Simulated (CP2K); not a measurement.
# Inner-shell spectrum of fluoride dihydrate, part 2 of 2

Aim: the absorption lines of gas-phase fluoride dihydrate (F K and O K edges), atom by atom, and how they depend on functional, basis and the core-level correction.

CP2K 2026.2; core excitations of fluoride dihydrate by linear-response TDDFT with core-valence separation.

So far. Step 2 (Geometry): The optimisation converged. Bond lengths (Å): O–H 0.969 to 1.037. Step 4 (GW2X correction, F K edge): Against PBEh(45%) in aug-cc-pVDZ, the leading line moves by +5.43 eV, to 687.41 eV.

## 5. O K edge, PBEh(45%), aug-cc-pVDZ

Level of this step: core excitations by linear-response TDDFT with core-valence separation, all-electron GAPW, PBEh(45%) (CP2K).

These atoms are excited: O2 (bonded to 2 H, gives 1 H bond) and O3 (bonded to 2 H, gives 1 H bond).

run.inp reads:

```
&GLOBAL
  PROJECT mol
  RUN_TYPE ENERGY
  PRINT_LEVEL LOW
  PREFERRED_DIAG_LIBRARY SCALAPACK
&END GLOBAL
&FORCE_EVAL
  &DFT
    BASIS_SET_FILE_NAME EMSL_BASIS_SETS
    POTENTIAL_FILE_NAME POTENTIAL
    AUTO_BASIS RI_XAS MEDIUM
    CHARGE -1
    &MGRID
      CUTOFF 300
      REL_CUTOFF 50
      NGRIDS 5
    &END MGRID
    &QS
      METHOD GAPW
    &END QS
    &POISSON
      PERIODIC NONE
      PSOLVER WAVELET
    &END POISSON
    &SCF
      SCF_GUESS RESTART
      EPS_SCF 1.0E-07
      MAX_SCF 60
    &END SCF
    &XC
      &XC_FUNCTIONAL
        &HYB_GGA_XC_PBEH
          _BETA 0.45
        &END HYB_GGA_XC_PBEH
      &END XC_FUNCTIONAL
      &HF
        FRACTION 0.45
        &MEMORY
          MAX_MEMORY 4800
        &END MEMORY
      &END HF
    &END XC
    &XAS_TDP
      &DONOR_STATES
        DEFINE_EXCITED BY_INDEX
        ATOM_LIST 2 3
        STATE_TYPES 1s 1s
        N_SEARCH 3
        LOCALIZE
      &END DONOR_STATES
      TAMM_DANCOFF T
      N_EXCITED 24
      GRID O 150 200
      &KERNEL
        RI_REGION 3
        &XC_FUNCTIONAL
          &HYB_GGA_XC_PBEH
            _BETA 0.45
          &END HYB_GGA_XC_PBEH
        &END XC_FUNCTIONAL
        &EXACT_EXCHANGE
          FRACTION 0.45
        &END EXACT_EXCHANGE
      &END KERNEL
    &END XAS_TDP
    &LOCALIZE
    &END LOCALIZE
  &END DFT
  &SUBSYS
    &CELL
      ABC 13 13 13
      PERIODIC NONE
    &END CELL
    &TOPOLOGY
      &CENTER_COORDINATES
      &END CENTER_COORDINATES
    &END TOPOLOGY
    &COORD
      F    -0.041755    0.297178    0.003375
      O    -1.113035   -0.060705   -2.223433
      O     1.115778    0.119078    2.226439
      H    -1.929263   -0.504465   -1.949379
      H    -0.639512    0.098194   -1.314149
      H     0.608401    0.198050    1.327605
      H     1.999386   -0.147331    1.929542
    &END COORD
    &KIND F
      BASIS_SET aug-cc-pVDZ
      POTENTIAL ALL
    &END KIND
    &KIND O
      BASIS_SET aug-cc-pVDZ
      POTENTIAL ALL
    &END KIND
    &KIND H
      BASIS_SET aug-cc-pVDZ
      POTENTIAL ALL
    &END KIND
  &END SUBSYS
&END FORCE_EVAL
```

Command:

```bash
OMP_NUM_THREADS=2 cp2k.psmp -i run.inp -o run.out
```

Numbers of over 12 decimals in the logs are rounded to 6 here.

The log of the run:

```text
 [... SCF ...]
 Total energy:                                              -252.564309
 [...]
  # Start of calculations for donor state of type 1s for atom   2 of kind O
    The following localized MO(s) have been associated with the donor state(s)
    based on the overlap with the components of a minimal STO basis:
                                             Spin   MO index     overlap(sum)
                                                1          3          0.99778
[...]
Mulliken population analysis retricted to the associated MO(s) yields:
                                                  Spin  MO index     charge
                                                     1         2      0.998
    Calculations done:
    First singlet XAS excitation energy (eV):                528.321075
  !===========================================================================!
  !     End of TDDFPT driven X-rays absorption spectroscopy calculations      !
  !===========================================================================!
 ENERGY| Total FORCE_EVAL ( QS ) energy [hartree]           -252.564309
```

Elapsed: 11 s, on 2 threads of Arm Neoverse V2, shared host; peak memory 1.2 GiB; 17 s of CPU time.

105 basis functions. The leading line of an atom is its first one with 35 % of the strongest within 2.5 eV of its lowest line over the strength cut. The first lines with a strength over 0.0015, states within 0.01 eV together:

| atom | energy (eV) | states | strength, one atom |
| --- | --- | --- | --- |
| O2 (bonded to 2 H, gives 1 H bond) | 528.27 | 1 | 0.0105 |
|  | 530.41 | 1 | 0.0021 |
|  | 530.89 | 1 | 0.0061 |
|  | 531.16 | 1 | 0.0149 |
|  | 531.65 | 1 | 0.0158 |
|  | 532.56 | 1 | 0.0056 |
|  | 534.18 | 1 | 0.0039 |
| O3 (bonded to 2 H, gives 1 H bond) | 528.32 | 1 | 0.0107 |
|  | 530.47 | 1 | 0.0021 |
|  | 530.96 | 1 | 0.0070 |
|  | 531.22 | 1 | 0.0139 |
|  | 531.71 | 1 | 0.0158 |
|  | 532.64 | 1 | 0.0055 |
|  | 534.24 | 1 | 0.0049 |

On this uncorrected scale the thresholds (GW2X ionisation energy less its shift, from the run below) lie at O2 527.2 and O3 527.3 eV; lines above them are discretised continuum.

Broadened with Gaussians of full width 0.5 eV, alike atoms added (oscillator strength per eV; rows of zeros left out):

| E (eV) | sum | O2 | O3 |
| --- | --- | --- | --- |
| 527.75 | 0.002 | 0.001 | 0.001 |
| 528.00 | 0.015 | 0.009 | 0.006 |
| 528.25 | 0.038 | 0.020 | 0.019 |
| 528.50 | 0.025 | 0.011 | 0.014 |
| 528.75 | 0.004 | 0.002 | 0.003 |
| 529.50 | 0.001 | 0.001 | 0.000 |
| 529.75 | 0.003 | 0.002 | 0.001 |
| 530.00 | 0.004 | 0.002 | 0.002 |
| 530.25 | 0.006 | 0.003 | 0.003 |
| 530.50 | 0.011 | 0.006 | 0.005 |
| 530.75 | 0.027 | 0.015 | 0.012 |
| 531.00 | 0.060 | 0.031 | 0.028 |
| 531.25 | 0.067 | 0.033 | 0.034 |
| 531.50 | 0.061 | 0.031 | 0.030 |
| 531.75 | 0.057 | 0.027 | 0.030 |
| 532.00 | 0.020 | 0.008 | 0.011 |
| 532.25 | 0.007 | 0.004 | 0.003 |
| 532.50 | 0.018 | 0.010 | 0.008 |
| 532.75 | 0.016 | 0.007 | 0.009 |
| 533.00 | 0.004 | 0.001 | 0.002 |
| 533.75 | 0.003 | 0.002 | 0.001 |
| 534.00 | 0.015 | 0.008 | 0.008 |
| 534.25 | 0.037 | 0.018 | 0.020 |
| 534.50 | 0.048 | 0.023 | 0.025 |
| 534.75 | 0.034 | 0.017 | 0.017 |
| 535.00 | 0.018 | 0.009 | 0.009 |
| 535.25 | 0.004 | 0.002 | 0.002 |
| 535.50 | 0.002 | 0.001 | 0.001 |
| 535.75 | 0.003 | 0.001 | 0.001 |
| 536.00 | 0.009 | 0.005 | 0.004 |
| 536.25 | 0.042 | 0.022 | 0.020 |
| 536.50 | 0.060 | 0.030 | 0.030 |
| 536.75 | 0.029 | 0.014 | 0.015 |
| 537.00 | 0.013 | 0.006 | 0.006 |
| 537.25 | 0.008 | 0.004 | 0.004 |
| 537.50 | 0.004 | 0.002 | 0.002 |
| 537.75 | 0.005 | 0.003 | 0.002 |
| 538.00 | 0.006 | 0.003 | 0.003 |
| 538.25 | 0.007 | 0.003 | 0.003 |
| 538.50 | 0.004 | 0.002 | 0.002 |
| 538.75 | 0.002 | 0.001 | 0.001 |
| 539.00 | 0.007 | 0.004 | 0.003 |
| 539.25 | 0.015 | 0.008 | 0.007 |
| 539.50 | 0.024 | 0.013 | 0.011 |
| 539.75 | 0.021 | 0.010 | 0.011 |
| 540.00 | 0.006 | 0.002 | 0.004 |
| 540.25 | 0.003 | 0.001 | 0.001 |
| 540.50 | 0.004 | 0.002 | 0.002 |
| 540.75 | 0.002 | 0.001 | 0.001 |
| 541.00 | 0.001 | 0.001 | 0.000 |
| 541.25 | 0.004 | 0.003 | 0.001 |

## 6. GW2X correction, O K edge

Changed: GW2X switched on. The orbitals of the earlier run with this functional and basis are copied in, so most of the SCF is skipped.

Changes to run.inp since step 5:

```diff
@@ -64,2 +64,4 @@
       &END KERNEL
+      &GW2X
+      &END GW2X
     &END XAS_TDP
```

The log of the run:

```text
 [... SCF ...]
 Total energy:                                              -252.564309
 [...]
  # Start of calculations for donor state of type 1s for atom   2 of kind O
    The following localized MO(s) have been associated with the donor state(s)
    based on the overlap with the components of a minimal STO basis:
                                             Spin   MO index     overlap(sum)
                                                1          3          0.99778
[...]
4                        0.000035
      Final GW2X shift for this donor MO (eV):   5.601373
    Calculations done:
    First singlet XAS excitation energy (eV):                533.922448
    Ionization potentials for XPS (GW2X):                    532.893225
  !===========================================================================!
  !     End of TDDFPT driven X-rays absorption spectroscopy calculations      !
  !===========================================================================!
 ENERGY| Total FORCE_EVAL ( QS ) energy [hartree]           -251.567512
```

Run time: 12 s. Hardware: 2 threads; peak memory 1.2 GiB.

The closing ENERGY line (-251.568 Ha) differs from the SCF total energy (-252.564 Ha); it is printed after the GW2X step and isn't used here.

Against PBEh(45%) in aug-cc-pVDZ, the leading lines move by +5.59 eV (O2, to 533.86) and +5.60 eV (O3, to 533.92).

| atom | GW2X shift (eV) | core ionisation energy (eV) | leading line (eV) | term value (eV) |
| --- | --- | --- | --- | --- |
| O2 | 5.58 | 532.80 | 533.86 | -1.06 |
| O3 | 5.60 | 532.89 | 533.92 | -1.03 |

## 7. Another functional, F K edge

Changed: functional from PBEh(45%) to PBE.

run.inp reads:

```
&GLOBAL
  PROJECT mol
  RUN_TYPE ENERGY
  PRINT_LEVEL LOW
  PREFERRED_DIAG_LIBRARY SCALAPACK
&END GLOBAL
&FORCE_EVAL
  &DFT
    BASIS_SET_FILE_NAME EMSL_BASIS_SETS
    POTENTIAL_FILE_NAME POTENTIAL
    AUTO_BASIS RI_XAS MEDIUM
    CHARGE -1
    &MGRID
      CUTOFF 300
      REL_CUTOFF 50
      NGRIDS 5
    &END MGRID
    &QS
      METHOD GAPW
    &END QS
    &POISSON
      PERIODIC NONE
      PSOLVER WAVELET
    &END POISSON
    &SCF
      SCF_GUESS ATOMIC
      EPS_SCF 1.0E-07
      MAX_SCF 60
    &END SCF
    &XC
      &XC_FUNCTIONAL
        &PBE
        &END PBE
      &END XC_FUNCTIONAL
    &END XC
    &XAS_TDP
      &DONOR_STATES
        DEFINE_EXCITED BY_INDEX
        ATOM_LIST 1
        STATE_TYPES 1s
        N_SEARCH 3
        LOCALIZE
      &END DONOR_STATES
      TAMM_DANCOFF T
      N_EXCITED 24
      GRID F 150 200
      &KERNEL
        RI_REGION 3
        &XC_FUNCTIONAL
          &PBE
          &END PBE
        &END XC_FUNCTIONAL
      &END KERNEL
    &END XAS_TDP
    &LOCALIZE
    &END LOCALIZE
  &END DFT
  &SUBSYS
    &CELL
      ABC 13 13 13
      PERIODIC NONE
    &END CELL
    &TOPOLOGY
      &CENTER_COORDINATES
      &END CENTER_COORDINATES
    &END TOPOLOGY
    &COORD
      F    -0.041755    0.297178    0.003375
      O    -1.113035   -0.060705   -2.223433
      O     1.115778    0.119078    2.226439
      H    -1.929263   -0.504465   -1.949379
      H    -0.639512    0.098194   -1.314149
      H     0.608401    0.198050    1.327605
      H     1.999386   -0.147331    1.929542
    &END COORD
    &KIND F
      BASIS_SET aug-cc-pVDZ
      POTENTIAL ALL
    &END KIND
    &KIND O
      BASIS_SET aug-cc-pVDZ
      POTENTIAL ALL
    &END KIND
    &KIND H
      BASIS_SET aug-cc-pVDZ
      POTENTIAL ALL
    &END KIND
  &END SUBSYS
&END FORCE_EVAL
```

The log of the run:

```text
 [... SCF ...]
 Total energy:                                              -252.572954
 [...]
  # Start of calculations for donor state of type 1s for atom   1 of kind F
    The following localized MO(s) have been associated with the donor state(s)
    based on the overlap with the components of a minimal STO basis:
                                             Spin   MO index     overlap(sum)
                                                1          1          0.99812
    The next best overlap for spin 1 is 0.00000 for MO with index    1
    Mulliken population analysis retricted to the associated MO(s) yields:
                                                  Spin  MO index     charge
                                                     1         1      0.998
    Calculations done:
    First singlet XAS excitation energy (eV):                655.167365
  !===========================================================================!
  !     End of TDDFPT driven X-rays absorption spectroscopy calculations      !
  !===========================================================================!
 ENERGY| Total FORCE_EVAL ( QS ) energy [hartree]           -252.572954
```

Elapsed: 29 s, on 2 threads; peak memory 1.1 GiB; 45 s of CPU time.

For F1 the rule picks another line of the list in the two runs, so no shift is given.

## 8. Another basis, F K edge

Changed: basis from aug-cc-pVDZ to pc-1.

run.inp reads:

```
&GLOBAL
  PROJECT mol
  RUN_TYPE ENERGY
  PRINT_LEVEL LOW
  PREFERRED_DIAG_LIBRARY SCALAPACK
&END GLOBAL
&FORCE_EVAL
  &DFT
    BASIS_SET_FILE_NAME EMSL_BASIS_SETS
    POTENTIAL_FILE_NAME POTENTIAL
    AUTO_BASIS RI_XAS MEDIUM
    CHARGE -1
    &MGRID
      CUTOFF 300
      REL_CUTOFF 50
      NGRIDS 5
    &END MGRID
    &QS
      METHOD GAPW
    &END QS
    &POISSON
      PERIODIC NONE
      PSOLVER WAVELET
    &END POISSON
    &SCF
      SCF_GUESS ATOMIC
      EPS_SCF 1.0E-07
      MAX_SCF 60
    &END SCF
    &XC
      &XC_FUNCTIONAL
        &HYB_GGA_XC_PBEH
          _BETA 0.45
        &END HYB_GGA_XC_PBEH
      &END XC_FUNCTIONAL
      &HF
        FRACTION 0.45
        &MEMORY
          MAX_MEMORY 4800
        &END MEMORY
      &END HF
    &END XC
    &XAS_TDP
      &DONOR_STATES
        DEFINE_EXCITED BY_INDEX
        ATOM_LIST 1
        STATE_TYPES 1s
        N_SEARCH 3
        LOCALIZE
      &END DONOR_STATES
      TAMM_DANCOFF T
      N_EXCITED 24
      GRID F 150 200
      &KERNEL
        RI_REGION 3
        &XC_FUNCTIONAL
          &HYB_GGA_XC_PBEH
            _BETA 0.45
          &END HYB_GGA_XC_PBEH
        &END XC_FUNCTIONAL
        &EXACT_EXCHANGE
          FRACTION 0.45
        &END EXACT_EXCHANGE
      &END KERNEL
    &END XAS_TDP
    &LOCALIZE
    &END LOCALIZE
  &END DFT
  &SUBSYS
    &CELL
      ABC 13 13 13
      PERIODIC NONE
    &END CELL
    &TOPOLOGY
      &CENTER_COORDINATES
      &END CENTER_COORDINATES
    &END TOPOLOGY
    &COORD
      F    -0.041755    0.297178    0.003375
      O    -1.113035   -0.060705   -2.223433
      O     1.115778    0.119078    2.226439
      H    -1.929263   -0.504465   -1.949379
      H    -0.639512    0.098194   -1.314149
      H     0.608401    0.198050    1.327605
      H     1.999386   -0.147331    1.929542
    &END COORD
    &KIND F
      BASIS_SET pc-1
      POTENTIAL ALL
    &END KIND
    &KIND O
      BASIS_SET pc-1
      POTENTIAL ALL
    &END KIND
    &KIND H
      BASIS_SET pc-1
      POTENTIAL ALL
    &END KIND
  &END SUBSYS
&END FORCE_EVAL
```

The log of the run:

```text
 [... SCF ...]
 Total energy:                                              -252.446303
 [...]
  # Start of calculations for donor state of type 1s for atom   1 of kind F
    The following localized MO(s) have been associated with the donor state(s)
    based on the overlap with the components of a minimal STO basis:
                                             Spin   MO index     overlap(sum)
                                                1          1          0.99937
    The next best overlap for spin 1 is 0.00000 for MO with index    1
    Mulliken population analysis retricted to the associated MO(s) yields:
                                                  Spin  MO index     charge
                                                     1         1      1.000
    Calculations done:
    First singlet XAS excitation energy (eV):                679.696621
  !===========================================================================!
  !     End of TDDFPT driven X-rays absorption spectroscopy calculations      !
  !===========================================================================!
 ENERGY| Total FORCE_EVAL ( QS ) energy [hartree]           -252.446303
```

Wall time 24 s (2 threads); peak memory 1.1 GiB.

For F1 the rule picks another line of the list in the two runs, so no shift is given.

| atom | energy (eV) | states | strength, one atom |
| --- | --- | --- | --- |
| F1 (takes 2 H bonds) | 679.92 | 1 | 0.0046 |
|  | 683.81 | 1 | 0.0208 |
|  | 691.96 | 1 | 0.0205 |
|  | 695.54 | 1 | 0.0086 |

## 9. Another functional, O K edge

Changed: functional from PBEh(45%) to PBE. The orbitals of the earlier run with this functional and basis are copied in, so most of the SCF is skipped.

Changes to run.inp since step 5:

```diff
@@ -31,12 +31,5 @@
       &XC_FUNCTIONAL
-        &HYB_GGA_XC_PBEH
-          _BETA 0.45
-        &END HYB_GGA_XC_PBEH
+        &PBE
+        &END PBE
       &END XC_FUNCTIONAL
-      &HF
-        FRACTION 0.45
-        &MEMORY
-          MAX_MEMORY 4800
-        &END MEMORY
-      &END HF
     &END XC
@@ -56,9 +49,5 @@
         &XC_FUNCTIONAL
-          &HYB_GGA_XC_PBEH
-            _BETA 0.45
-          &END HYB_GGA_XC_PBEH
+          &PBE
+          &END PBE
         &END XC_FUNCTIONAL
-        &EXACT_EXCHANGE
-          FRACTION 0.45
-        &END EXACT_EXCHANGE
       &END KERNEL
```

The log of the run:

```text
 [... SCF ...]
 Total energy:                                              -252.572954
 [...]
  # Start of calculations for donor state of type 1s for atom   2 of kind O
    The following localized MO(s) have been associated with the donor state(s)
    based on the overlap with the components of a minimal STO basis:
                                             Spin   MO index     overlap(sum)
                                                1          3          0.99695
[...]
Mulliken population analysis retricted to the associated MO(s) yields:
                                                  Spin  MO index     charge
                                                     1         2      0.997
    Calculations done:
    First singlet XAS excitation energy (eV):                508.189456
  !===========================================================================!
  !     End of TDDFPT driven X-rays absorption spectroscopy calculations      !
  !===========================================================================!
 ENERGY| Total FORCE_EVAL ( QS ) energy [hartree]           -252.572954
```

Elapsed: 9.4 s, on 2 threads; peak memory 1.1 GiB; 16 s of CPU time.

Against PBEh(45%) in aug-cc-pVDZ, the leading lines move by -19.94 eV (O2, to 508.33) and -19.93 eV (O3, to 508.39); the strength of O2's goes from 0.0105 to 0.0016, so the two may not be the same state. The next line of O2 over the strength cut lies 3.29 eV higher, against 2.14.

## 10. Another basis, O K edge

Changed: basis from aug-cc-pVDZ to pc-1. The orbitals of the earlier run with this functional and basis are copied in, so most of the SCF is skipped.

Changes to run.inp since step 5:

```diff
@@ -87,3 +87,3 @@
     &KIND F
-      BASIS_SET aug-cc-pVDZ
+      BASIS_SET pc-1
       POTENTIAL ALL
@@ -91,3 +91,3 @@
     &KIND O
-      BASIS_SET aug-cc-pVDZ
+      BASIS_SET pc-1
       POTENTIAL ALL
@@ -95,3 +95,3 @@
     &KIND H
-      BASIS_SET aug-cc-pVDZ
+      BASIS_SET pc-1
       POTENTIAL ALL
```

The log of the run:

```text
 [... SCF ...]
 Total energy:                                              -252.446303
 [...]
  # Start of calculations for donor state of type 1s for atom   2 of kind O
    The following localized MO(s) have been associated with the donor state(s)
    based on the overlap with the components of a minimal STO basis:
                                             Spin   MO index     overlap(sum)
                                                1          3          0.99942
[...]
Mulliken population analysis retricted to the associated MO(s) yields:
                                                  Spin  MO index     charge
                                                     1         2      1.000
    Calculations done:
    First singlet XAS excitation energy (eV):                528.238311
  !===========================================================================!
  !     End of TDDFPT driven X-rays absorption spectroscopy calculations      !
  !===========================================================================!
 ENERGY| Total FORCE_EVAL ( QS ) energy [hartree]           -252.446303
```

It took 7.6 s on 2 threads; peak memory 1.1 GiB.

Against PBEh(45%) in aug-cc-pVDZ, the leading lines move by -0.07 eV (O2, to 528.20) and -0.08 eV (O3, to 528.24); the strength of O2's goes from 0.0105 to 0.0246. The next line of O2 over the strength cut lies 3.63 eV higher, against 2.14.

| atom | energy (eV) | states | strength, one atom |
| --- | --- | --- | --- |
| O2 (bonded to 2 H, gives 1 H bond) | 528.20 | 1 | 0.0246 |
|  | 531.83 | 1 | 0.0045 |
|  | 533.06 | 1 | 0.0211 |
|  | 536.84 | 1 | 0.0018 |
| O3 (bonded to 2 H, gives 1 H bond) | 528.24 | 1 | 0.0247 |
|  | 531.94 | 1 | 0.0055 |
|  | 533.07 | 1 | 0.0209 |
|  | 536.97 | 1 | 0.0018 |

## 11. The F K edge level by level

| level | exact exchange (%) | F1 (eV) |
| --- | --- | --- |
| PBE | 0 | 661.23 |
| PBEh(45%) | 45 | 681.98* |
| PBEh(45%) + GW2X | 45 | 687.41* |

Leading lines; a star marks one with a weaker line over the strength cut below it.

## 12. The O K edge level by level

| level | exact exchange (%) | O2 (eV) | O3 (eV) |
| --- | --- | --- | --- |
| PBE | 0 | 508.33 | 508.39 |
| PBEh(45%) | 45 | 528.27 | 528.32 |
| PBEh(45%) + GW2X | 45 | 533.86 | 533.92 |

Leading lines.

## 13. Results

```yaml
f_1s_ionisation_energy_pbeh_45_gw2x: F1 682.16 eV
o_1s_ionisation_energy_pbeh_45_gw2x: O2 532.80 and O3 532.89 eV
f_k_edge_leading_lines_pbeh_45_gw2x: F1 687.41 eV
o_k_edge_leading_lines_pbeh_45_gw2x: O2 533.86 eV and O3 533.92 eV
```

What this shows: At the O K edge the leading line of O2 moves from 508.3 eV (PBE) to 528.3 eV (PBEh(45%)); with GW2X it lies at 533.9 eV (PBEh(45%)). At PBEh(45%) + GW2X the leading lines run from O2 (bonded to 2 H, gives 1 H bond) to O3 (bonded to 2 H, gives 1 H bond) over 0.06 eV. Lines are vertical, at one geometry, with no vibrational structure. GW2X ionisation energies and lines can be off by 1 to 2 eV either way, and a good line position may hide errors that cancel. These values hold no scalar relativity, about 0.7 eV for F 1s. Rydberg lines, and the discretised continuum above threshold, depend on the basis and the box. This is one low-energy arrangement of the cluster, relaxed without a dispersion correction; others exist. The ion (charge -1) is isolated, with no counter-ion or solvent. In an isolated anion many lines lie above the ionisation threshold and are held only by the finite basis.

[Banner, clock and machine lines of the logs are left out without a mark of their own.]

[Logs are printed without paths, hosts, clocks, repeated set-up lines and the standing remarks that a program may print on its own settings, such as how far it seeks lower states.]

[Hosts, paths, dates, database ids (printed as entryN), source tags and the programs' standing remarks are cut or masked in the printed files.]
